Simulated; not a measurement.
# Changing one interface of CoSi2/GaP/CoSi2, part 3 of 7

Aim: how does a layer inserted at one face change the conductance of CoSi2/GaP/CoSi2? Both electrodes are CoSi2 fluorite(111) turned by 180 degrees (type B); the barrier is GaP zinc blende(111) (whole bilayers). In the first transport cell, after relaxation, the nearest pair of electrode and barrier is Si–P at 2.30 Å, along the normal, at the lower face and Si–Ga at 2.51 Å, along the normal, at the upper one. Added layers are forced onto the same net, whatever their own spacing. All share a net of side 3.843 Å, which strains the lower electrode by +1.4 % and the barrier by -1.4 %, against typed lattice constants near PBE's. The first steps treat the bulk electrodes alone.

PBE DFT, plane waves, PAW files (the session's first sound run).

So far. Step 3 (Relaxing the interfaces, 14 atoms): The largest force component on a free atom ends at 0.0081 eV/Å. The work functions of the outer faces are 5.40 and 4.95 eV.

### Step 4. Transmission over a wide range of energy, inserted clean, atomic planes in the barrier 6

This step: PBE DFT, plane waves, PAW files; ballistic transmission by layer matching between semi-infinite leads.

System of this step: CoSi2/GaP/CoSi2. The cell holds 58 atoms: 18 Co, 34 Si, 3 P and 3 Ga. Its edges and angles: a = 3.843 Å, b = 3.843 Å, c = 76.590 Å, α = 90.0°, β = 90.0°, γ = 120.0°. Regions: left electrode, 26 atoms (9 Co and 17 Si); barrier, 6 atoms (3 P and 3 Ga); right electrode, 26 atoms (17 Si and 9 Co). Vacuum lies along c.

The relaxed core is set between ideal electrode layers (this cell holds 6 atomic planes between the electrodes; where that differs from the relaxed slab, whole periods were copied in or cut out without a new relaxation), which the solver continues as semi-infinite leads. A wide energy window on a coarse mesh (12×12) shows where the Fermi level lies against the barrier's bands; the projected density of states shows how far the metals' states reach in.

Contents of input.yaml:

```yaml
crystal:
  lattice:
    - [3.843, 0.0, 0.0]
    - [-1.9215, 3.3281356267, 0.0]
    - [0.0, 0.0, 76.5903105634]
  atoms:
    - { symbol: Co, position: [0.33333333, 0.66666667, 0.091395373] }
    - { symbol: Si, position: [0.0, 0.0, 0.1011214349] }
    - { symbol: Si, position: [0.33333333, 0.66666667, 0.1216755088] }
    - { symbol: Co, position: [0.0, 0.0, 0.1314015707] }
    - { symbol: Si, position: [0.66666667, 0.33333333, 0.1411276326] }
    - { symbol: Si, position: [0.0, 0.0, 0.1616817065] }
    - { symbol: Co, position: [0.66666667, 0.33333333, 0.1714077684] }
    - { symbol: Si, position: [0.33333333, 0.66666667, 0.1811338304] }
    - { symbol: Si, position: [0.66666667, 0.33333333, 0.2016879043] }
    - { symbol: Co, position: [0.33333333, 0.66666667, 0.2114139662] }
    - { symbol: Si, position: [0.0, 0.0, 0.2211400281] }
    - { symbol: Si, position: [0.33333333, 0.66666667, 0.241694102] }
    - { symbol: Co, position: [0.0, 0.0, 0.2514201639] }
    - { symbol: Si, position: [0.66666667, 0.33333333, 0.2611462258] }
    - { symbol: Si, position: [0.0, 0.0, 0.2817002997] }
    - { symbol: Co, position: [0.66666667, 0.33333333, 0.2914263617] }
    - { symbol: Si, position: [0.33333333, 0.66666667, 0.3011524236] }
    - { symbol: Si, position: [0.66666667, 0.33333333, 0.3217064975] }
    - { symbol: Co, position: [0.33333333, 0.66666667, 0.3314325594] }
    - { symbol: Si, position: [0.0, 0.0, 0.3411586213] }
    - { symbol: Si, position: [0.33333333, 0.66666667, 0.3617126952] }
    - { symbol: Co, position: [0.0, 0.0, 0.3714387571] }
    - { symbol: Si, position: [0.66666667, 0.33333333, 0.3811648191] }
    - { symbol: Si, position: [0.0, 0.0, 0.401718893] }
    - { symbol: Co, position: [0.66666667, 0.33333333, 0.4114449549] }
    - { symbol: Si, position: [0.33333333, 0.66666667, 0.4228124975] }
    - { symbol: P, position: [0.33333333, 0.66666667, 0.4528410999] }
    - { symbol: Ga, position: [0.66666667, 0.33333333, 0.4635868273] }
    - { symbol: P, position: [0.66666667, 0.33333333, 0.4946783931] }
    - { symbol: Ga, position: [0.0, 0.0, 0.5053398141] }
    - { symbol: P, position: [0.0, 0.0, 0.5364726698] }
    - { symbol: Ga, position: [0.33333333, 0.66666667, 0.5472189406] }
    - { symbol: Si, position: [0.33333333, 0.66666667, 0.5799771676] }
    - { symbol: Co, position: [0.0, 0.0, 0.5885550451] }
    - { symbol: Si, position: [0.66666667, 0.33333333, 0.598281107] }
    - { symbol: Si, position: [0.0, 0.0, 0.6188351809] }
    - { symbol: Co, position: [0.66666667, 0.33333333, 0.6285612429] }
    - { symbol: Si, position: [0.33333333, 0.66666667, 0.6382873048] }
    - { symbol: Si, position: [0.66666667, 0.33333333, 0.6588413787] }
    - { symbol: Co, position: [0.33333333, 0.66666667, 0.6685674406] }
    - { symbol: Si, position: [0.0, 0.0, 0.6782935025] }
    - { symbol: Si, position: [0.33333333, 0.66666667, 0.6988475764] }
    - { symbol: Co, position: [0.0, 0.0, 0.7085736383] }
    - { symbol: Si, position: [0.66666667, 0.33333333, 0.7182997003] }
    - { symbol: Si, position: [0.0, 0.0, 0.7388537742] }
    - { symbol: Co, position: [0.66666667, 0.33333333, 0.7485798361] }
    - { symbol: Si, position: [0.33333333, 0.66666667, 0.758305898] }
    - { symbol: Si, position: [0.66666667, 0.33333333, 0.7788599719] }
    - { symbol: Co, position: [0.33333333, 0.66666667, 0.7885860338] }
    - { symbol: Si, position: [0.0, 0.0, 0.7983120957] }
    - { symbol: Si, position: [0.33333333, 0.66666667, 0.8188661696] }
    - { symbol: Co, position: [0.0, 0.0, 0.8285922316] }
    - { symbol: Si, position: [0.66666667, 0.33333333, 0.8383182935] }
    - { symbol: Si, position: [0.0, 0.0, 0.8588723674] }
    - { symbol: Co, position: [0.66666667, 0.33333333, 0.8685984293] }
    - { symbol: Si, position: [0.33333333, 0.66666667, 0.8783244912] }
    - { symbol: Si, position: [0.66666667, 0.33333333, 0.8988785651] }
    - { symbol: Co, position: [0.33333333, 0.66666667, 0.908604627] }
kpoints:
  mp_grid: { grid: [8, 8, 1] }
scf:
  occupations: { method: fermi_dirac, width: 0.1 }
  max_iter: 150
hamiltonian:
  xc: pbe
output:
  transmission:
    kmesh: [12, 12]
    e_range: [-2, 3]
    de: 0.1
    leads: [[11, 14], [44, 47]]
  dos: { projected: true, e_range: [-6, 5], de: 0.05 }
  write_potential: true
  write_density: true
  volumetric_format: npy
```

Launch:

```sh
$ dft run input.yaml --threads 8 --pin off --max-ram 24576MiB --backend cpu --events-out ev --progress --plain --runs-dir out
```

Numbers of over 12 decimals in the logs are rounded to 6 here.

The log of the run:

```text
[...]
Crystal: 58 atoms, lattice volume = 979.592 Å³
Basis set: ecut = 420 eV, 19071 PW (Γ)
Bands: 306, of which v1, the nominal top of the filled ones, is band 248 counted from 1 (247 counted from 0)
Symmetry: 6 space group operations
[...]
k-points: 10 of 64 (time reversal used)
[...]
SCF iter   1: F=—  HF=-127525.618740 eV  |F-HF|=—  |Δ(HF+E_count)|=         —  Δρ=9.48e-3  dr2=2.34e1  ethr=1.77e-3  ⟨swp⟩=8.0  Hψ=14541  notcnv=0  defer=137
[...]
SCF iter  12: F=-127525.508193 eV  HF=-127525.508193 eV  |F-HF|=3.84e-8  |Δ(HF+E_count)|=   1.09e-8  Δρ=2.80e-6  dr2=9.64e-8  ethr=2.02e-11  ⟨swp⟩=17.4  Hψ=12437  notcnv=0
SCF 1 converged in 12 iterations: F = -127525.508193 eV  dr2 = 9.64e-8
[...]
transmission: 141 of 1387 steps passed
transmission: 287 of 1387 steps passed
[...]
transmission: 1387 of 1387 steps passed
WARN: The output density's exchange-correlation potential varies sharply where the density is thin. Do not read a vacuum level from v_tot or v_xc, or from such a field of the output density. On a cell that repeats whose density bears no net charge and no dipole along the vacuum's axis use v_es (v_loc + v_h of the components); under efield.dipole_correction with no amplitude use v_es + v_field, which holds any externa [...]
SCF converged after 12 iterations
Free energy (F): -127525.508193 eV
[...]
Internal energy: -127524.709868 eV  (E = F + TS)
E sigma→0 (E₀):  -127525.109031 eV
Entropy (-TS):   -0.798326 eV (-13.764 meV/atom)
Fermi energy:    8.901293 eV
[...]
--- Band table (eV; the first three rows and the last of 10) ---
  k-point 0: bands = [... 244 lower, 10.3590, 10.3590, 10.3854, 10.5259, 10.5595, 10.7061, 10.7555, 10.7956, ... 54 higher]
  k-point 1: bands = [... 244 lower, 9.8769, 10.0157, 10.0205, 10.1563, 10.2657, 10.3340, 10.3612, 10.4189, ... 54 higher]
  k-point 2: bands = [... 244 lower, 9.0626, 9.2477, 9.3336, 9.4116, 9.5252, 9.6423, 9.6703, 9.7417, ... 54 higher]
  k-point 9: bands = [... 244 lower, 8.3490, 8.3591, 8.4117, 8.4156, 8.4274, 8.4331, 8.4576, 8.4601, ... 54 higher]
--- Transmission ---
  basis      : 109 plane waves across, 73 finite elements along
  points     : 19, standing for a mesh of 12 x 12
  energies   : 51 from -2.000000 to 3.000000 eV about the Fermi level, 0.100000 eV apart; the leads are filled to 0.000000 eV, and channels, transmission and decay are at 0.000000 eV
  crystal 0  : Si2Co1, at the sites [11, 14], period 3.0641 Å, over 25.53 Å; its Hamiltonian steps by up to 8.5 meV
    offset         : up to 0.0000 Å between an atom of the period and one for which it stands
    channels       : 1.270833e0 a spin
    conductance    : none, the energies end too early or step too widely for 300 K: set another output.transmission.e_range or a lower de, or, where they end at an eighth of basis.ecutwfc, a higher one
    slowest decay  : 0.1092 /Å at (0.4167, 0.0833)
[...]
channels       : 1.270833e0 a spin
[...]
slowest decay  : 0.1047 /Å at (0.4167, 0.0833)
  junction   : crystal 0 to crystal 1, 20.79 to 55.80 Å
    transmission   : 4.233363e-2 a spin
[...]
```

Elapsed: 7.1 min, on 8 threads of Arm Neoverse N1, shared host; peak memory 11 GiB; 52 min of CPU time.

Reading the cycles: dr2 is the Hartree energy of the density residual (eV), the measure of convergence; HF is the Harris–Foulkes estimate of the energy, which meets the free energy F at convergence.

Numbers from this step:

```
free energy                                         : -127525.5082 eV
Fermi energy                                        : 8.901 eV
level to which the leads are filled                 : 0 eV from the Fermi level
transmission at the Fermi level (a spin, zone mean) : 0.04233
channels of the lower lead                          : 1.271
channels of the upper lead                          : 1.271
potential step in the lower lead                    : 8.5 meV
potential step in the upper lead                    : 3 meV
```

One spin. Table of transmission, zone mean by energy, zero at the Fermi level:

energy (eV), transmission, zone mean and a bar:
```
    -2.00      0.381 ################
    -1.80      0.464 ###################
    -1.70      0.426 ##################
    -1.50      0.342 ##############
    -1.30      0.294 ############
    -1.10      0.075 ##
    -1.00      0.130 #####
    -0.80      0.056 #
    -0.60      0.059 ##
    -0.40      0.072 ##
    -0.30      0.063 ##
    -0.10      0.049 #
     0.00      0.042 #
     0.10      0.045 #
     0.20      0.045 #
     0.40      0.034 
     0.60      0.029 
     0.80      0.024 
     0.90      0.027 
     1.10      0.037 #
     1.30      0.034 
     1.40      0.032 
     1.60      0.105 ####
     1.80      0.140 #####
     2.00      0.287 ############
     2.10      0.330 ##############
     2.30      0.562 ########################
     2.40      0.702 ##############################
     2.50      0.657 ############################
     2.70      0.491 #####################
     2.80      0.388 ################
     3.00      0.174 #######
```

One spin. The open channels, zone mean by energy, zero at the Fermi level:

```csv
energy (eV),lower lead,upper lead
-2.00,1.55,1.55
-1.80,2.04,2.08
-1.50,1.69,1.74
-1.30,1.49,1.49
-1.00,1.63,1.63
-0.80,1.76,1.67
-0.60,1.94,1.94
-0.30,1.62,1.62
-0.10,1.35,1.35
0.00,1.27,1.27
0.10,1.27,1.27
0.40,0.979,0.979
0.60,0.903,0.903
0.90,0.639,0.639
1.10,0.597,0.597
1.30,0.514,0.514
1.60,0.882,0.882
1.80,0.924,0.924
2.00,1.34,1.26
2.30,1.72,1.63
2.50,1.79,1.79
2.80,1.10,1.10
3.00,0.542,0.542
```

Transmission over k1 and k2. At 0.0000 eV from the Fermi level.

Ten even steps from '_' (0.000) to '@' (0.306):
```
__::________::__________
..______________..______
..____........____..____
..____..======..____..__
______..==++++==..______
__::__..==++@@++==..__::
________..==++++==..____
..__..____..======..____
..____..____........____
..______..______________
____________::________::
____......______......__
```
Columns: k1 (b1) from -0.5 to 0.417; rows upwards: k2 (b2) from -0.5 to 0.417.

Open channels of the lower lead over k1 and k2. At 0.0000 eV from the Fermi level.

Ten even steps from '_' (0.00) to '@' (3.00):
```
__------------__________
----****--****----______
----************----____
------**@@@@@@**------__
__--****@@@@@@@@****--__
__--****@@@@@@@@@@****--
____--****@@@@@@@@****--
--__------**@@@@@@**----
--____----************--
--______----****--****--
____________------------
____------______------__
```
Columns: k1 (b1) from -0.5 to 0.417; rows upwards: k2 (b2) from -0.5 to 0.417.

Projected DOS an atom over height of the atomic layer and energy from the Fermi level. Layers: Co Si Si Co Si Si Co Si Si Co Si Si Co Si Si Co Si Si Co Si Si Co Si Si Co Si P Ga P Ga P Ga Si Co Si Si Co Si Si Co Si Si Co Si Si Co Si Si Co Si Si Co Si Si Co Si Si Co; projections on atoms miss part of the total, and the computed bands can run out at the top of the range; a column is the mean of 4 neighbouring layers, the last of those left over.

Ten even steps from '_' (0.07 states/eV) to '@' (2.91 states/eV), each cell a mean:
```
______________________________
__....__..........__....__..__
__..........................__
....________....________......
....________....__________....
............::..............::
..........________..__........
..__________________________..
____________________________..
..______________..__________::
--............__............++
**::::--::..::__::--::::--..@@
**::::++::::==..==++::::++--##
++====%%====--..--%%====##----
::....--::....::::--....--..::
::....::....::::..::....::..--
::....::..::::::..::....::....
::----------....::----------..
..............__............__
__..........____............__
______________________________
______________________________
```
Columns: height of the atomic layer (Å) from 8.53 to 69.2 (not evenly spaced); rows upwards: energy from the Fermi level (eV) from -6 to 5.

At the Fermi level the transmission is 0.042, as a zone mean for one spin on this coarse mesh. At the Fermi level the layers of this cell's barrier hold from 0.039 to 0.16 states an eV and atom. In the worse lead the potential repeats within 8.5 meV, which the program lets pass.

(Continued in part 4 of 7.)

[Logs are printed without paths, hosts, clocks, repeated set-up lines and the standing remarks that a program may print on its own settings, such as how far it seeks lower states.]

[Hosts, paths, dates, database ids (printed as entryN), source tags and the programs' standing remarks are cut or masked in the printed files.]
